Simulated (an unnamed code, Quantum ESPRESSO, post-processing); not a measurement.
# Screening and band shifts of Ti2NCl2 MXene, 1 layer, part 2 of 2

Aim: how Ti2NCl2 MXene, 1 layer screens a field along its normal, and what the field does to its bands.

Quantum ESPRESSO 7.5; plane-wave DFT, vdW-DF-cx, GBRV ultrasoft pseudopotentials made under PBE; geometry and cross-check by the unnamed code with PAW datasets.

So far. Step 13 (Bands along a path: field 0.4 V/Å): Upper empty bands that drop with the field can be states of the vacuum, held by the sawtooth; they depend on the cell's width. Step 14 (Density by pp.x): The density integrates to 43.000 electrons, as the 43 of the input ask.

### Step 17. Polarisability from the dipole between 0 and 0.1 V/A

Numbers from this step:

```
change of slope in the vacuum : 0.10000 eV/Å
polarisability a cell         : 4.899 Å³
sheet polarisability 4πα/A    : 6.797 Å
```

Table of change of the potential energy, second field less first by z:

z (Å), change of the potential energy, second field less first (eV) and a bar from the least value:
```
      0.0     -0.401 #######
      0.5     -0.752 
      1.0     -0.702 #
      1.5     -0.652 ##
      2.0     -0.602 ###
      2.5     -0.552 ####
      3.0     -0.502 #####
      3.5     -0.452 ######
      4.0     -0.402 #######
      4.5     -0.352 ########
      5.0     -0.302 #########
      5.5     -0.253 ##########
      6.0     -0.203 ###########
      6.5     -0.154 ############
      7.0     -0.107 #############
      7.5     -0.067 ##############
      8.0     -0.038 ###############
      8.5     -0.026 ###############
      9.0     -0.021 ###############
      9.5     -0.017 ###############
     10.0     -0.009 ###############
     10.5     -0.002 ###############
     11.0      0.000 ###############
     11.5      0.000 ###############
     12.0      0.000 ###############
     12.5      0.003 ###############
     13.0      0.012 ################
     13.5      0.018 ################
     14.0      0.022 ################
     14.5      0.028 ################
     15.0      0.045 ################
     15.5      0.078 #################
     16.0      0.122 ##################
     16.5      0.169 ###################
     17.0      0.218 ####################
     17.5      0.268 #####################
     18.0      0.318 ######################
     18.5      0.368 #######################
     19.0      0.418 ########################
     19.5      0.468 #########################
     20.0      0.518 ##########################
     20.5      0.568 ###########################
     21.0      0.618 ############################
     21.5      0.668 #############################
     22.0      0.718 ##############################
     22.5      0.180 ###################
```

### Step 18. Dipole against field

The dipole along the normal, dipole moment by applied field:

```tsv
applied field (V/Å)	dipole along the normal, dipole moment (e·Å)
0.000	0
0.100	0.0340
0.200	0.0681
0.400	0.136
```

### Step 19. Cross-check with the unnamed code: field 0.1 V/Å

As a check, the same structure is run in the unnamed code.

Level of this step: plane-wave DFT, PBE, unnamed-code PAW (unnamed code).

input.yaml

```yaml
crystal:
  lattice:
    - [3.2339919555, 0.0, 0.0]
    - [-1.6169959778, 2.8007191891, 0.0]
    - [0.0, 0.0, 22.850666233]
  atoms:
    - { symbol: Cl, position: [0.3333333333, 0.6666666667, 0.381890484] }
    - { symbol: Ti, position: [0.6666666667, 0.3333333333, 0.4555058617] }
    - { symbol: "N", position: [0.0, 0.0, 0.5000000013] }
    - { symbol: Ti, position: [0.3333333333, 0.6666666667, 0.5444941386] }
    - { symbol: Cl, position: [0.6666666667, 0.3333333333, 0.6181095144] }
kpoints:
  mp_grid: { grid: [12, 12, 1] }
hamiltonian:
  xc: pbe
scf:
  occupations: { method: fermi_dirac, width: 0.054 }
  convergence: { dr2_threshold: 1.0e-09 }
efield:
  axis: 3
  dipole_correction: true
  ramp_position: 0.97
  ramp_width: 0.04
  amplitude: 0.1
output:
  write_potential: true
  write_density: true
  volumetric_format: npy
```

Command:

```sh
dft run input.yaml --threads 4 --pin off --max-ram 8192MiB --backend cpu --events-out ev --progress --plain --runs-dir out
```

It took 4.5 s on 4 threads of Arm Neoverse V1, shared host; peak memory 0.54 GiB; 17 s of CPU time.

Read from the output:

```
free energy             : -7550.6006 eV
energy at zero smearing : -7550.5906 eV
smearing term TS        : 0.01994 eV
Fermi energy            : 1.329 eV
dipole along the normal : 0.03385 e·Å
```

At 0.1 V/Å the unnamed code's dipole is 0.0338 e Å against 0.0340 from pw.x, under another functional.

### Step 20. Cross-check with the unnamed code: field -0.1 V/Å

input.yaml is the input of step 19 with these lines changed:

```diff
@@ -23,3 +23,3 @@
   ramp_width: 0.04
-  amplitude: 0.1
+  amplitude: -0.1
 output:
```

It took 4.3 s on 4 threads; peak memory 0.54 GiB.

Numbers from this step:

- Fermi energy: 1.296 eV
- dipole along the normal: -0.03385 e·Å

### Step 21. Dipole against field, the unnamed code

The dipole along the normal, dipole moment by applied field:

```tsv
applied field (V/Å)	dipole along the normal, dipole moment (e·Å)
-0.1000	-0.0339
0.0000	-9.4e-7
0.1000	0.0338
```

### Step 22. SCF with pw.x, with K_POINTS = [8, 8, 1] and conv_thr = 1e-10

How much does a setting matter? One run is repeated with a change.

Level of this step: plane-wave DFT, vdW-DF-cx, GBRV ultrasoft pseudopotentials made under PBE (Quantum ESPRESSO 7.5). input_dft overrides the functional of the files.

f1.w0.in

```
&control
  prefix = 'f1.w0'
  outdir = './out'
  pseudo_dir = './pseudo'
  calculation = 'scf'
  tprnfor = .true.
  tefield = .true.
  dipfield = .true.
/
&system
  ibrav = 0
  nat = 5
  ntyp = 3
  ecutwfc = 40
  ecutrho = 200
  input_dft = 'vdw-df-cx'
  occupations = 'smearing'
  smearing = 'fd'
  degauss = 0.004
  edir = 3
  emaxpos = 0.97
  eopreg = 0.04
  eamp = 0.00194469
/
&electrons
  conv_thr = 1e-10
  mixing_beta = 0.4
  electron_maxstep = 120
  mixing_mode = 'plain'
/
ATOMIC_SPECIES
  Cl  35.4500  cl_pbe_v1.4.uspp.F.UPF
  Ti  47.8670  ti_pbe_v1.4.uspp.F.UPF
  N   14.0070  n_pbe_v1.2.uspp.F.UPF
CELL_PARAMETERS angstrom
  3.23399195550872 0.00000000000000 0.00000000000000
  -1.61699597775436 2.80071918910506 0.00000000000000
  0.00000000000000 0.00000000000000 22.85066623300000
ATOMIC_POSITIONS crystal
  Cl  0.333333333333 0.666666666667 0.381890484017
  Ti  0.666666666667 0.333333333333 0.455505861667
  N   0.000000000000 0.000000000000 0.500000001297
  Ti  0.333333333333 0.666666666667 0.544494138624
  Cl  0.666666666667 0.333333333333 0.618109514396
K_POINTS automatic
  8 8 1 0 0 0
```

Command:

```sh
OMP_NUM_THREADS=1 mpirun -n 4 pw.x -nk 4 -in f1.w0.in > f1.w0.out
```

The changed values were drawn from a wide range, not chosen for quality; the comparison shows what they did here together.

Beside the run it was changed from:

```tsv
quantity	this run	unchanged run	difference
dipole along the normal (e·Å)	0.03402	0.03402	0
free energy (eV)	-4431.452	-4431.435	-0.017
SCF iterations	37	12
```

The free energy moves by -3.4 meV an atom.

This run starts from superposed atoms, the unchanged one from a saved density, so their iteration counts don't compare.

The physical values in this table stay within 0.05 %.

### Step 23. Self-consistent run, with ecutwfc = 14 and ecutrho = 56

Another try, with an input changed as a hurried user might.

f1.bad.in

```
&control
  prefix = 'f1.bad'
  outdir = './out'
  pseudo_dir = './pseudo'
  calculation = 'scf'
  tprnfor = .true.
  tefield = .true.
  dipfield = .true.
/
&system
  ibrav = 0
  nat = 5
  ntyp = 3
  ecutwfc = 14
  ecutrho = 56
  input_dft = 'vdw-df-cx'
  occupations = 'smearing'
  smearing = 'fd'
  degauss = 0.004
  edir = 3
  emaxpos = 0.97
  eopreg = 0.04
  eamp = 0.00194469
/
&electrons
  conv_thr = 1e-09
  mixing_beta = 0.4
  electron_maxstep = 75
  mixing_mode = 'plain'
/
ATOMIC_SPECIES
  Cl  35.4500  cl_pbe_v1.4.uspp.F.UPF
  Ti  47.8670  ti_pbe_v1.4.uspp.F.UPF
  N   14.0070  n_pbe_v1.2.uspp.F.UPF
CELL_PARAMETERS angstrom
  3.23399195550872 0.00000000000000 0.00000000000000
  -1.61699597775436 2.80071918910506 0.00000000000000
  0.00000000000000 0.00000000000000 22.85066623300000
ATOMIC_POSITIONS crystal
  Cl  0.333333333333 0.666666666667 0.381890484017
  Ti  0.666666666667 0.333333333333 0.455505861667
  N   0.000000000000 0.000000000000 0.500000001297
  Ti  0.333333333333 0.666666666667 0.544494138624
  Cl  0.666666666667 0.333333333333 0.618109514396
K_POINTS automatic
  12 12 1 0 0 0
```

Command:

```sh
OMP_NUM_THREADS=1 mpirun -n 4 pw.x -nk 4 -in f1.bad.in > f1.bad.out
```

The run ended without convergence. The estimated SCF accuracy went from 3.75 Ry in the first cycle kept to 8e-08 Ry at best and 1.8e-07 Ry in the last. The change made on purpose: a cutoff far too low.

More iterations help only where the error still falls; otherwise the mixing, the start or the set-up has to change.

### Step 24. Worked from the printed numbers

α = Δp/E = (0.03402 − (0.00000)) e Å / 0.1 V/Å = 0.3402 e Å²/V; times e/(4πε₀) = 14.40 V Å this is 4.899 Å³. With A = 9.058 Å², 4πα/A = 6.796 Å.

### Step 25. Outcome

| Property | Result |
| --- | --- |
| polarisability along the normal, a cell | 4.90 Å³ |
| sheet polarisability 4πα/A | 6.80 Å |
| dipole without a field | 0 e·Å |

**Reading.** The sheet answers a field with a polarisability of 4.90 Å³ a cell, or 4πα/A = 6.80 Å (vdW-DF-cx, GBRV ultrasoft (made under PBE)). In pw.x the dipole follows the field linearly over the range tried. A perfect conductor 6.80 Å thick would screen alike; the outer atoms lie 5.40 Å apart. At 0.1 V/Å the sheet takes 0.680 eV off the potential drop. Quantum ESPRESSO and the unnamed code give 4.899 and 4.874 Å³ for the polarisability (pw.x from 0 and 0.1 V/Å, the unnamed code from ±0.1 V/Å, under PBE), which agree. The ions stay at their zero-field places, so this is the electrons' response alone. Without a field the sheet has no gap. The runs have no spin polarisation although the electron count is odd.

[Logs are printed without paths, hosts, clocks, repeated set-up lines and the standing remarks that a program may print on its own settings, such as how far it seeks lower states.]

[Hosts, paths, dates, database ids (printed as entryN), source tags and the programs' standing remarks are cut or masked in the printed files.]

[Maps of the electrostatic potential energy from the unnamed code leave out the sawtooth potential of an applied field or a dipole correction, so their vacuum need not be flat; planar profiles and work functions include it.]
